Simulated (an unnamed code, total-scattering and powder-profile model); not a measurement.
## The PDF of MgCo₂Sb₂

Space group I4/mmm (no. 139), a = 4.2758 Å, c = 10.6920 Å.

```
site  atom    x  y       z
  4e    Sb    0  0  0.3675
  4d    Co  1/2  0     1/4
  2a    Mg    0  0       0
```

The structure is made up (other elements in a known structure type) and was relaxed with DFT (PBE) in that symmetry; it need not be stable.

G(r) = 4πr[ρ(r) − ρ₀] is calculated in real space: each pair gives a Gaussian of variance (Ui + Uj)(1 − δ₂/r² + Qbroad²r²) and weight bi bj/⟨b⟩², damped by exp(−(Qdamp r)²/2) and cut at Qmax. Settings: X-ray weights (bi = Z), Uiso Sb 0.0041, Co 0.0038, Mg 0.0049 Å², Qmax 25 Å⁻¹, Qdamp 0.045 Å⁻¹, Qbroad 0.017 Å⁻¹, δ₂ 2 Å², r up to 15.0 Å.

Predict G(r) up to 15 Å.

| maximum (Å) | G (Å⁻²) | heaviest pairs near it |
| --- | --- | --- |
| 2.48 | 6.4 | Sb–Co 2.480 Å, 4 per Sb on average |
| 2.83 | 0.0 | Sb–Sb 2.834 Å, 1 per Sb on average |
| 3.36 | 1.2 | Sb–Mg 3.339 Å, 4 per Sb on average; Co–Mg 3.423 Å, 4 per Co on average |
| 3.93 | 2.2 | Sb–Sb 3.931 Å, 4 per Sb on average |
| 4.28 | 2.5 | Sb–Sb 4.276 Å, 4 per Sb on average; Co–Co 4.276 Å, 4 per Co on average |

Weights bi bj/⟨b⟩² an atom pair: Sb–Sb 2.30, Sb–Co 1.22, Sb–Mg 0.54, Co–Co 0.65, Co–Mg 0.29, Mg–Mg 0.13.

Further pairs under 3.3 Å, not among the heaviest above: Co–Co 3.023 Å, 4 per Co.

Maxima of clear prominence from the shortest distance on, r in Å (G in Å⁻²): 2.48 (6.4), 2.83 (0.0), 3.36 (1.2), 3.93 (2.2), 4.28 (2.5), 4.61 (1.0), 4.96 (4.2), 6.15 (6.2), 6.88 (2.2), 7.22 (0.8), 7.81 (0.2), 8.13 (1.1), 8.64 (8.8), 9.65 (1.4), 10.01 (-0.6), 10.60 (3.4), 11.01 (1.6), 11.50 (4.3), 12.18 (8.2), 13.59 (7.5), 14.30 (5.8), 14.89 (2.9).

r in Å, G in Å⁻²: 0.90 -0.5, 1.00 -0.7, 1.10 -0.7, 1.20 -0.7, 1.30 -0.9, 1.40 -0.8, 1.50 -1.0, 1.60 -1.0, 1.70 -1.0, 1.80 -1.3, 1.90 -1.1, 2.00 -1.4, 2.10 -1.3, 2.20 -1.3, 2.30 -1.3, 2.40 3.5, 2.50 6.2, 2.60 0.9, 2.70 -1.5, 2.80 -0.1, 2.90 -0.3, 3.00 -0.1, 3.10 -0.7, 3.20 -1.4, 3.30 0.6, 3.40 0.8, 3.50 -1.0, 3.60 -2.0, 3.70 -2.4, 3.80 -0.8, 3.90 1.9, 4.00 1.0, 4.10 -1.3, 4.20 0.8, 4.30 2.3, 4.40 -0.9, 4.50 -1.1, 4.60 1.0, 4.70 -0.6, 4.80 -0.7, 4.90 3.2, 5.00 3.8, 5.10 1.1, 5.20 -0.8, 5.30 -2.1, 5.40 -2.1, 5.50 -1.8, 5.60 -2.9, 5.70 -2.8, 5.80 -2.2, 5.90 -2.0, 6.00 1.5, 6.10 5.6, 6.20 5.8, 6.30 2.9, 6.40 -0.4, 6.50 -1.1, 6.60 0.0, 6.70 0.3, 6.80 1.4, 6.90 2.1, 7.00 0.0, 7.10 -0.9, 7.20 0.7, 7.30 -0.9, 7.40 -4.0, 7.50 -3.3, 7.60 -2.3, 7.70 -1.3, 7.80 0.2, 7.90 -1.1, 8.00 -1.4, 8.10 0.9, 8.20 0.0, 8.30 -3.1, 8.40 -3.7, 8.50 1.1, 8.60 7.9, 8.70 7.1, 8.80 2.3, 8.90 1.7, 9.00 1.0, 9.10 -0.7, 9.20 -1.1, 9.30 -1.7, 9.40 -1.6, 9.50 -0.3, 9.60 1.1, 9.70 1.0, 9.80 -1.0, 9.90 -1.4, 10.00 -0.6, 10.10 -1.0, 10.20 -2.0, 10.30 -3.5, 10.40 -2.9, 10.50 1.2, 10.60 3.4, 10.70 1.8, 10.80 0.1, 10.90 0.5, 11.00 1.5, 11.10 0.4, 11.20 -2.3, 11.30 -2.7, 11.40 1.1, 11.50 4.3, 11.60 1.5, 11.70 -2.9, 11.80 -4.6

Cost of the run (unnamed code, cell relaxation, PBE, spin-polarised, MgCo2Sb2, 5 atoms, k-mesh 9×9×9, cutoff 420 eV): 81 s of wall time on 4 threads of Arm Neoverse V2, shared host.

[Logs are printed without paths, hosts, clocks, repeated set-up lines and the standing remarks that a program may print on its own settings, such as how far it seeks lower states.]

[A formula made up here can match a known compound.]
